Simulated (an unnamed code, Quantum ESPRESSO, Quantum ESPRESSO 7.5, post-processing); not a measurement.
# Thickness dependence of 1T-CdBr2

Aim: screening, gap and ionisation potential of 1T-CdBr2 against the number of layers.

Method: plane-wave DFT, PBE, GBRV ultrasoft pseudopotentials (geometry by the unnamed code with PAW datasets; geometry under PBE and PBE-D3(BJ)), in Quantum ESPRESSO 7.5.

This is a report of a sequence of runs, with most program output left out.

**1. Set-up**

The cell holds 3 atoms: 2 Br and 1 Cd. Cell: a = 4.070 Å, b = 4.070 Å, c = 19.169 Å, α = 90.0°, β = 90.0°, γ = 120.0°. It derives from CdBr2. Vacuum lies along c.

**2. Geometry from the unnamed code, 1 layer**

A relaxation in the unnamed code fixes the structure of this slab for the runs on it.

Input file input.yaml:

```yaml
crystal:
  lattice:
    - [4.07, 0.0, 0.0]
    - [-2.035, 3.5247233934, 0.0]
    - [0.0, 0.0, 19.1689727215]
  atoms:
    - { symbol: Br, position: [0.6666666667, 0.3333333333, 0.4434249098] }
    - { symbol: Cd, position: [0.0, 0.0, 0.5] }
    - { symbol: Br, position: [0.3333333333, 0.6666666667, 0.5565750902] }
kpoints:
  mp_grid: { grid: [6, 6, 1] }
hamiltonian:
  xc: pbe
scf:
  occupations: { method: fermi_dirac, width: 0.05 }
  convergence: { dr2_threshold: 1.0e-08 }
efield:
  axis: 3
  dipole_correction: true
  ramp_position: 0.97
  ramp_width: 0.04
relax:
  f_tol: 0.01
  cell: { fix: [c, alpha, beta] }
output:
  write_potential: true
  write_density: true
  volumetric_format: npy
```

Started as:

```console
dft run input.yaml --threads 4 --pin off --max-ram 8192MiB --backend cpu --events-out ev --progress --plain --runs-dir out
```

Elapsed: 7 s, on 4 threads of Arm Neoverse V1, shared host; peak memory 0.61 GiB.

Relaxation path:

```tsv
step	energy less that of the first step (eV)	largest force component (eV/Å)	pressure (GPa)	volume (Å³)
1	0.0000	3.2847	4.88	274.99
2	-1.0534	1.5288	1.98	281.10
3	-1.4026	0.4182	0.49	278.11
4	-1.4271	0.2182	-0.32	275.08
5	-1.4369	0.0136	-0.05	275.39
6	-1.4371	0.0002	-0.01	274.84
7*	-1.4371	0.0002	-0.02	274.84
```

Relaxation steps marked * repeat the geometry before them on a plane-wave basis chosen anew for their cell, so energy and pressure can jump there.

Forces are held to the 6 operations that the run works with; a distortion that breaks them can't arise in this run.

```tsv
cell as run	before	after	change
a (Å)	4.070	4.069	-0.0 %
b (Å)	4.070	4.069	-0.0 %
```

The atoms that moved most (Å, along periodic axes as changes of fractional coordinates times the final cell, across vacuum about the mean position):

```tsv
atom	dx	dy	dz	length
Br3	0.000	0.000	0.479	0.479
Br1	0.000	0.000	-0.479	0.479
```

Final coordinates:

```xyz
3
Lattice="4.0689 0.0000 0.0000 -2.0345 3.5238 0.0000 0.0000 0.0000 19.1690" Properties=species:S:1:pos:R:3
Br    2.0345    1.1746    8.0209
Cd    0.0000    0.0000    9.5845
Br    0.0000    2.3492   11.1481
```

This step gave:

| Item | Value |
| --- | --- |
| free energy | -13823.4670 eV |
| Fermi energy | -2.049 eV |
| gap by band count | 3.234 eV |
| symmetry operations | 6 |
| dipole along the normal | 2.52e-7 e·Å |
| vacuum level at the upper face over a Fermi level inside the gap | 5.636 eV |
| vacuum level at the lower face over a Fermi level inside the gap | 5.636 eV |

**3. Ground state, 1 layer: no field**

The zero-field run is the reference. tefield and dipfield are on already, so that all runs share k-points and boundary.

Level of this step: plane-wave DFT, PBE, GBRV ultrasoft pseudopotentials (Quantum ESPRESSO 7.5).

Input file n1.f0.in:

```
&control
  prefix = 'n1.f0'
  outdir = './out'
  pseudo_dir = './pseudo'
  calculation = 'scf'
  tprnfor = .true.
  tefield = .true.
  dipfield = .true.
/
&system
  ibrav = 0
  nat = 3
  ntyp = 2
  ecutwfc = 40
  ecutrho = 200
  occupations = 'smearing'
  smearing = 'fd'
  degauss = 0.004
  edir = 3
  emaxpos = 0.97
  eopreg = 0.04
  eamp = 0.0
  nbnd = 17
/
&electrons
  conv_thr = 1e-09
  mixing_beta = 0.4
  electron_maxstep = 120
  mixing_mode = 'plain'
/
ATOMIC_SPECIES
  Br  79.9040  br_pbe_v1.4.uspp.F.UPF
  Cd  112.4140  cd_pbe_v1.uspp.F.UPF
CELL_PARAMETERS angstrom
  4.06890705387935 -0.00000000000000 -0.00000000000000
  -2.03445352693967 3.52377687429721 0.00000000000000
  -0.00000000000000 -0.00000000000000 19.16897272150000
ATOMIC_POSITIONS crystal
  Br  0.666666666667 0.333333333333 0.418432446551
  Cd  -0.000000000000 -0.000000000000 0.499999994036
  Br  0.333333333333 0.666666666667 0.581567559413
K_POINTS automatic
  6 6 1 0 0 0
```

Started as:

```console
OMP_NUM_THREADS=1 mpirun -n 4 pw.x -nk 2 -in n1.f0.in > n1.f0.out
```

Read from the output:

* free energy: -2838.2971 eV
* Fermi energy: -2.542 eV
* dipole along the normal: -2.08e-5 e·Å
* valence top, on the run's zero: -3.952 eV
* conduction bottom, on the run's zero: -0.7362 eV
* gap by band count: 3.216 eV

The run needed 10 iterations to bring the estimated error under 1e-09 Ry; the largest force on any atom, held or free, is 0.03 eV/Å.

**4. Potential by pp.x, 1 layer**

plot_num = 11 writes the bare and Hartree potential. It leaves out exchange and correlation, which fade slowly, so it flattens close to the surface.

Input file n1.f0.pot.in:

```
&inputpp
  prefix = 'n1.f0'
  outdir = './out'
  filplot = 'n1.f0.pot.dat'
  plot_num = 11
/
```

Started as:

```console
OMP_NUM_THREADS=1 mpirun -n 4 pp.x -in n1.f0.pot.in > n1.f0.pot.out
```

This step gave:

- slope of the potential above: 9.07e-6 eV/Å
- upper vacuum line continued to the top atoms, over the valence top: 7.303 eV
- slope of the potential below: 1.08e-5 eV/Å
- lower vacuum line continued to the bottom atoms, over the valence top: 7.303 eV
- vacuum level at the upper face over the valence top of the mesh: 7.303 eV
- vacuum level at the lower face over the valence top of the mesh: 7.303 eV

Electrostatic potential energy of an electron, with the sawtooth; zero at the highest filled level of the SCF mesh. Potential energy, planar mean against z:

z (Å), potential energy, planar mean (eV) and a bar from the least value:
```
        0       7.30 ##########################
        1       7.30 ##########################
        2       7.30 ##########################
        3       7.30 ##########################
        4       7.30 ##########################
        5       7.30 ##########################
        6       7.24 ##########################
        7       5.72 ######################
        8       8.91 ##############################
        9      -1.53 ##
       10      -2.48 
       11       7.41 ##########################
       12       4.61 ###################
       13       7.19 #########################
       14       7.30 ##########################
       15       7.30 ##########################
       16       7.30 ##########################
       17       7.30 ##########################
       18       7.30 ##########################
       19       7.30 ##########################
```

**5. SCF with pw.x, 1 layer: field 0.1 V/Å**

eamp is the field in Hartree atomic units (1 a.u. = 51.42 V/Å). With dipfield on, it is the field in the vacuum beside an isolated sheet. The run starts from the density of the one before.

n1.f1.in is the input of step 3 with these lines changed:

```diff
@@ -1,3 +1,3 @@
 &control
-  prefix = 'n1.f0'
+  prefix = 'n1.f1'
   outdir = './out'
@@ -21,3 +21,3 @@
   eopreg = 0.04
-  eamp = 0.0
+  eamp = 0.00194469
   nbnd = 17
@@ -29,2 +29,3 @@
   mixing_mode = 'plain'
+  startingpot = 'file'
 /
```

Started as:

```console
cp -r out/n1.f0.save out/n1.f1.save
OMP_NUM_THREADS=1 mpirun -n 4 pw.x -nk 2 -in n1.f1.in > n1.f1.out
```

This step gave:

```
free energy                          : -2838.2989 eV
Fermi energy                         : -2.531 eV
dipole along the normal              : 0.03625 e·Å
valence top, on the run's zero       : -3.937 eV
conduction bottom, on the run's zero : -0.7225 eV
gap by band count                    : 3.214 eV
```

**6. Potential by pp.x, 1 layer**

Input file n1.f1.pot.in:

```
&inputpp
  prefix = 'n1.f1'
  outdir = './out'
  filplot = 'n1.f1.pot.dat'
  plot_num = 11
/
```

Started as:

```console
OMP_NUM_THREADS=1 mpirun -n 4 pp.x -in n1.f1.pot.in > n1.f1.pot.out
```

Numbers from this step:

| Item | Value |
| --- | --- |
| slope of the potential above | 0.1000 eV/Å |
| upper vacuum line continued to the top atoms, over the valence top | 7.229 eV |
| slope of the potential below | 0.1000 eV/Å |
| lower vacuum line continued to the bottom atoms, over the valence top | 7.374 eV |

The slope in the vacuum is 0.100 eV/Å for an applied 0.10 V/Å, as it should be.

**7. Bands along a path, 1 layer: no field**

The density is frozen and the levels are solved along a path.

n1.f0.bands.in is the input of step 5 with these lines changed:

```diff
@@ -1,7 +1,6 @@
 &control
-  prefix = 'n1.f1'
+  prefix = 'n1.f0.bands'
   outdir = './out'
   pseudo_dir = './pseudo'
-  calculation = 'scf'
-  tprnfor = .true.
+  calculation = 'bands'
   tefield = .true.
@@ -21,3 +20,3 @@
   eopreg = 0.04
-  eamp = 0.00194469
+  eamp = 0.0
   nbnd = 17
@@ -25,7 +24,6 @@
 &electrons
-  conv_thr = 1e-09
+  conv_thr = 1e-07
   mixing_beta = 0.4
   electron_maxstep = 120
-  mixing_mode = 'plain'
-  startingpot = 'file'
+  mixing_mode = 'local-TF'
 /
@@ -42,3 +40,7 @@
   Br  0.333333333333 0.666666666667 0.581567559413
-K_POINTS automatic
-  6 6 1 0 0 0
+K_POINTS crystal_b
+4
+  0.0000000000 0.0000000000 0.0000000000 12
+  0.5000000000 0.0000000000 0.0000000000 12
+  0.3333333333 0.3333333333 0.0000000000 12
+  0.0000000000 0.0000000000 0.0000000000 1
```

Started as:

```console
cp -r out/n1.f0.save out/n1.f0.bands.save
cp out/n1.f0.xml out/n1.f0.bands.xml
OMP_NUM_THREADS=1 mpirun -n 4 pw.x -nk 4 -in n1.f0.bands.in > n1.f0.bands.out
```

Read from the output:

```
dipole along the normal              : -2.08e-5 e·Å
valence top, on the run's zero       : -3.952 eV
conduction bottom, on the run's zero : -0.7362 eV
gap by band count                    : 3.216 eV
```

Band numbers count within the set of bands kept for display. Electronic bands along the path, in eV, zero at the highest filled level of the SCF mesh; v1 is the highest filled band, c1 the lowest empty one:

```tsv
point	v4	v3	v2	v1	c1	c2	c3	c4
Γ	-0.38	-0.38	0.00	0.00	3.22	5.36	6.77	6.93
halfway	-0.91	-0.85	-0.38	-0.03	4.08	6.18	7.32	7.54
M	-1.25	-1.21	-0.22	-0.09	3.76	6.19	8.23	8.23
halfway	-1.63	-1.30	-0.34	-0.21	4.10	6.85	7.96	8.49
K	-1.99	-1.65	-0.33	-0.33	4.34	7.56	7.56	8.94
halfway	-1.42	-0.71	-0.36	-0.21	4.23	6.83	7.00	7.79
Γ	-0.38	-0.38	0.00	0.00	3.22	5.36	6.77	6.93
```

Along this path the valence top lies at Γ and the conduction bottom at Γ.

**8. Polarisability from the dipole between 0 and 0.1 V/A, 1 layer**

This step gave:

| Property | Result |
| --- | --- |
| change of slope in the vacuum | 0.10000 eV/Å |
| polarisability a cell | 5.223 Å³ |
| sheet polarisability 4πα/A | 4.577 Å |

Change of the potential energy, second field less first against z:

z (Å), change of the potential energy, second field less first (eV) and a bar from the least value:
```
      0.0     -0.364 #######
      0.5     -0.679 
      1.0     -0.629 #
      1.5     -0.579 ##
      2.0     -0.529 ###
      2.5     -0.479 ####
      3.0     -0.429 ######
      3.5     -0.379 #######
      4.0     -0.329 ########
      4.5     -0.279 #########
      5.0     -0.229 ##########
      5.5     -0.180 ###########
      6.0     -0.132 ############
      6.5     -0.089 #############
      7.0     -0.054 ##############
      7.5     -0.034 ##############
      8.0     -0.024 ###############
      8.5     -0.018 ###############
      9.0     -0.012 ###############
      9.5     -0.002 ###############
     10.0      0.009 ###############
     10.5      0.017 ################
     11.0      0.022 ################
     11.5      0.030 ################
     12.0      0.046 ################
     12.5      0.076 #################
     13.0      0.118 ##################
     13.5      0.165 ###################
     14.0      0.214 ####################
     14.5      0.263 #####################
     15.0      0.313 ######################
     15.5      0.363 #######################
     16.0      0.413 ########################
     16.5      0.463 ##########################
     17.0      0.513 ###########################
     17.5      0.563 ############################
     18.0      0.613 #############################
     18.5      0.663 ##############################
     19.0     -0.060 ##############
```

**9. Geometry from the unnamed code, 2 layers**

Level of this step: plane-wave DFT, PBE-D3(BJ), unnamed-code PAW (unnamed code).

System of this step: 1T-CdBr2, 2 layers, AA stacking. The cell holds 6 atoms: 4 Br and 2 Cd. Its edges and angles: a = 4.070 Å, b = 4.070 Å, c = 24.638 Å, α = 90.0°, β = 90.0°, γ = 120.0°. It derives from CdBr2. Vacuum lies along c.

input.yaml, the sections that differ from step 2:

```yaml
crystal:
  lattice:
    - [4.07, 0.0, 0.0]
    - [-2.035, 3.5247233934, 0.0]
    - [0.0, 0.0, 24.637945443]
  atoms:
    - { symbol: Br, position: [0.6666666667, 0.3333333333, 0.3449962993] }
    - { symbol: Cd, position: [0.0, 0.0, 0.3890132147] }
    - { symbol: Br, position: [0.3333333333, 0.6666666667, 0.4330301301] }
    - { symbol: Br, position: [0.6666666667, 0.3333333333, 0.5669698699] }
    - { symbol: Cd, position: [0.0, 0.0, 0.6109867853] }
    - { symbol: Br, position: [0.3333333333, 0.6666666667, 0.6550037007] }
hamiltonian:
  xc: pbe
  dispersion: d3bj
# kpoints, scf, efield, relax, output: as in step 2
```

Started as:

```console
dft run input.yaml --threads 4 --pin off --max-ram 8192MiB --backend cpu --events-out ev --progress --plain --runs-dir out
```

Run time: 20 s. Hardware: 4 threads; peak memory 0.74 GiB.

Step by step:

```tsv
step	energy less that of the first step (eV)	largest force component (eV/Å)	pressure (GPa)	volume (Å³)
1	0.0000	3.2415	7.03	353.45
2	-2.0505	1.3703	2.35	364.96
3	-2.5615	0.4787	0.70	360.16
4	-2.6742	0.1294	0.06	355.53
5	-2.7229	0.0563	-0.15	349.76
6	-2.7339	0.0263	-0.03	345.12
7	-2.7382	0.0094	-0.03	341.81
8	-2.7387	0.0089	0.01	340.73
9*	-2.7375	0.0089	0.01	340.73
```

Relaxation steps marked * repeat the geometry before them on a plane-wave basis chosen anew for their cell, so energy and pressure can jump there.

```tsv
cell as run	before	after	change
a (Å)	4.070	3.996	-1.8 %
b (Å)	4.070	3.996	-1.8 %
```

The atoms that moved most (Å, along periodic axes as changes of fractional coordinates times the final cell, across vacuum about the mean position):

```tsv
atom	dx	dy	dz	length
Br1	0.000	0.000	-0.920	0.920
Br6	0.000	0.000	0.920	0.920
Cd5	0.000	0.000	0.421	0.421
Cd2	0.000	0.000	-0.421	0.421
Br4	0.000	0.000	-0.073	0.073
Br3	0.000	0.000	0.073	0.073
```

The relaxed structure:

```xyz
6
Lattice="3.9961 0.0000 0.0000 -1.9981 3.4607 0.0000 0.0000 0.0000 24.6379" Properties=species:S:1:pos:R:3
Br    1.9981    1.1536    7.5803
Cd    0.0000    0.0000    9.1639
Br    0.0000    2.3072   10.7422
Br    1.9981    1.1536   13.8957
Cd    0.0000    0.0000   15.4741
Br    0.0000    2.3072   17.0577
```

Numbers from this step:

```
free energy                                                      : -27648.3141 eV
Fermi energy                                                     : 0.1749 eV
gap by band count                                                : 3.066 eV
dipole along the normal                                          : -1.91e-8 e·Å
vacuum level at the upper face over a Fermi level inside the gap : 5.602 eV
vacuum level at the lower face over a Fermi level inside the gap : 5.602 eV
```

**10. Self-consistent run, 2 layers: no field**

Level of this step: plane-wave DFT, PBE, GBRV ultrasoft pseudopotentials (Quantum ESPRESSO 7.5).

Input file n2.f0.in:

```
&control
  prefix = 'n2.f0'
  outdir = './out'
  pseudo_dir = './pseudo'
  calculation = 'scf'
  tprnfor = .true.
  tefield = .true.
  dipfield = .true.
/
&system
  ibrav = 0
  nat = 6
  ntyp = 2
  ecutwfc = 40
  ecutrho = 200
  occupations = 'smearing'
  smearing = 'fd'
  degauss = 0.004
  edir = 3
  emaxpos = 0.97
  eopreg = 0.04
  eamp = 0.0
  nbnd = 30
/
&electrons
  conv_thr = 1e-09
  mixing_beta = 0.4
  electron_maxstep = 120
  mixing_mode = 'plain'
/
ATOMIC_SPECIES
  Br  79.9040  br_pbe_v1.4.uspp.F.UPF
  Cd  112.4140  cd_pbe_v1.uspp.F.UPF
CELL_PARAMETERS angstrom
  3.99611418982070 -0.00000000000000 0.00000000000000
  -1.99805709491035 3.46073640480820 0.00000000000000
  0.00000000000000 0.00000000000000 24.63794544300000
ATOMIC_POSITIONS crystal
  Br  0.666666666667 0.333333333333 0.307667450825
  Cd  0.000000000000 0.000000000000 0.371942344887
  Br  0.333333333333 0.666666666667 0.436002209482
  Br  0.666666666667 0.333333333333 0.563997788683
  Cd  -0.000000000000 -0.000000000000 0.628057658545
  Br  0.333333333333 0.666666666667 0.692332547579
K_POINTS automatic
  6 6 1 0 0 0
```

Started as:

```console
OMP_NUM_THREADS=1 mpirun -n 4 pw.x -nk 2 -in n2.f0.in > n2.f0.out
```

Numbers from this step:

| Property | Result |
| --- | --- |
| free energy | -5676.5387 eV |
| Fermi energy | -0.248 eV |
| dipole along the normal | -6.25e-5 e·Å |
| valence top, on the run's zero | -1.790 eV |
| conduction bottom, on the run's zero | 1.256 eV |
| gap by band count | 3.046 eV |

**11. Electrostatic potential, 2 layers**

Input file n2.f0.pot.in:

```
&inputpp
  prefix = 'n2.f0'
  outdir = './out'
  filplot = 'n2.f0.pot.dat'
  plot_num = 11
/
```

Started as:

```console
OMP_NUM_THREADS=1 mpirun -n 4 pp.x -in n2.f0.pot.in > n2.f0.pot.out
```

Read from the output:

* slope of the potential above: 1.38e-5 eV/Å
* upper vacuum line continued to the top atoms, over the valence top: 7.186 eV
* slope of the potential below: 1.61e-6 eV/Å
* lower vacuum line continued to the bottom atoms, over the valence top: 7.185 eV
* vacuum level at the upper face over the valence top of the mesh: 7.186 eV
* vacuum level at the lower face over the valence top of the mesh: 7.185 eV

**12. SCF with pw.x, 2 layers: field 0.1 V/Å**

n2.f1.in is the input of step 10 with these lines changed:

```diff
@@ -1,3 +1,3 @@
 &control
-  prefix = 'n2.f0'
+  prefix = 'n2.f1'
   outdir = './out'
@@ -21,3 +21,3 @@
   eopreg = 0.04
-  eamp = 0.0
+  eamp = 0.00194469
   nbnd = 30
@@ -29,2 +29,3 @@
   mixing_mode = 'plain'
+  startingpot = 'file'
 /
```

Started as:

```console
cp -r out/n2.f0.save out/n2.f1.save
OMP_NUM_THREADS=1 mpirun -n 4 pw.x -nk 2 -in n2.f1.in > n2.f1.out
```

This step gave:

- free energy: -5676.5422 eV
- Fermi energy: -0.2487 eV
- dipole along the normal: 0.07066 e·Å
- valence top, on the run's zero: -1.712 eV
- conduction bottom, on the run's zero: 1.258 eV
- gap by band count: 2.970 eV

**13. Electrostatic potential, 2 layers**

Input file n2.f1.pot.in:

```
&inputpp
  prefix = 'n2.f1'
  outdir = './out'
  filplot = 'n2.f1.pot.dat'
  plot_num = 11
/
```

Started as:

```console
OMP_NUM_THREADS=1 mpirun -n 4 pp.x -in n2.f1.pot.in > n2.f1.pot.out
```

Numbers from this step:

```
slope of the potential above                                          : 0.1000 eV/Å
upper vacuum line continued to the top atoms, over the valence top    : 7.135 eV
slope of the potential below                                          : 0.10000 eV/Å
lower vacuum line continued to the bottom atoms, over the valence top : 7.112 eV
```

The slope in the vacuum is 0.100 eV/Å for an applied 0.10 V/Å, as it should be.

**14. Band structure, 2 layers: no field**

n2.f0.bands.in is the input of step 12 with these lines changed:

```diff
@@ -1,7 +1,6 @@
 &control
-  prefix = 'n2.f1'
+  prefix = 'n2.f0.bands'
   outdir = './out'
   pseudo_dir = './pseudo'
-  calculation = 'scf'
-  tprnfor = .true.
+  calculation = 'bands'
   tefield = .true.
@@ -21,3 +20,3 @@
   eopreg = 0.04
-  eamp = 0.00194469
+  eamp = 0.0
   nbnd = 30
@@ -25,7 +24,6 @@
 &electrons
-  conv_thr = 1e-09
+  conv_thr = 1e-07
   mixing_beta = 0.4
   electron_maxstep = 120
-  mixing_mode = 'plain'
-  startingpot = 'file'
+  mixing_mode = 'local-TF'
 /
@@ -45,3 +43,7 @@
   Br  0.333333333333 0.666666666667 0.692332547579
-K_POINTS automatic
-  6 6 1 0 0 0
+K_POINTS crystal_b
+4
+  0.0000000000 0.0000000000 0.0000000000 12
+  0.5000000000 0.0000000000 0.0000000000 12
+  0.3333333333 0.3333333333 0.0000000000 12
+  0.0000000000 0.0000000000 0.0000000000 1
```

Started as:

```console
cp -r out/n2.f0.save out/n2.f0.bands.save
cp out/n2.f0.xml out/n2.f0.bands.xml
OMP_NUM_THREADS=1 mpirun -n 4 pw.x -nk 4 -in n2.f0.bands.in > n2.f0.bands.out
```

Read from the output:

| Property | Result |
| --- | --- |
| dipole along the normal | -6.25e-5 e·Å |
| valence top, on the run's zero | -1.790 eV |
| conduction bottom, on the run's zero | 1.256 eV |
| gap by band count | 3.046 eV |

Band numbers count within the set of bands kept for display. Electronic bands along the path, in eV, zero at the highest filled level of the SCF mesh; v1 is the highest filled band, c1 the lowest empty one:

```tsv
point	v4	v3	v2	v1	c1	c2	c3	c4
Γ	-0.06	-0.06	0.00	0.00	3.05	3.64	5.35	5.42
halfway	-0.68	-0.24	-0.15	-0.04	4.04	4.26	6.12	6.38
M	-0.37	-0.30	-0.24	-0.10	3.68	3.82	6.05	6.12
halfway	-0.54	-0.50	-0.31	-0.21	4.08	4.12	6.62	6.86
K	-0.64	-0.64	-0.29	-0.29	4.19	4.47	7.18	7.18
halfway	-0.54	-0.45	-0.36	-0.11	4.27	4.32	6.74	6.90
Γ	-0.06	-0.06	0.00	0.00	3.05	3.64	5.35	5.42
```

Along this path the valence top lies at Γ and the conduction bottom at Γ.

(Continued in part 2 of 2.)

[Logs are printed without paths, hosts, clocks, repeated set-up lines and the standing remarks that a program may print on its own settings, such as how far it seeks lower states.]

[Hosts, paths, dates, database ids (printed as entryN), source tags and the programs' standing remarks are cut or masked in the printed files.]

[Maps of the electrostatic potential energy from the unnamed code leave out the sawtooth potential of an applied field or a dipole correction, so their vacuum need not be flat; planar profiles and work functions include it.]
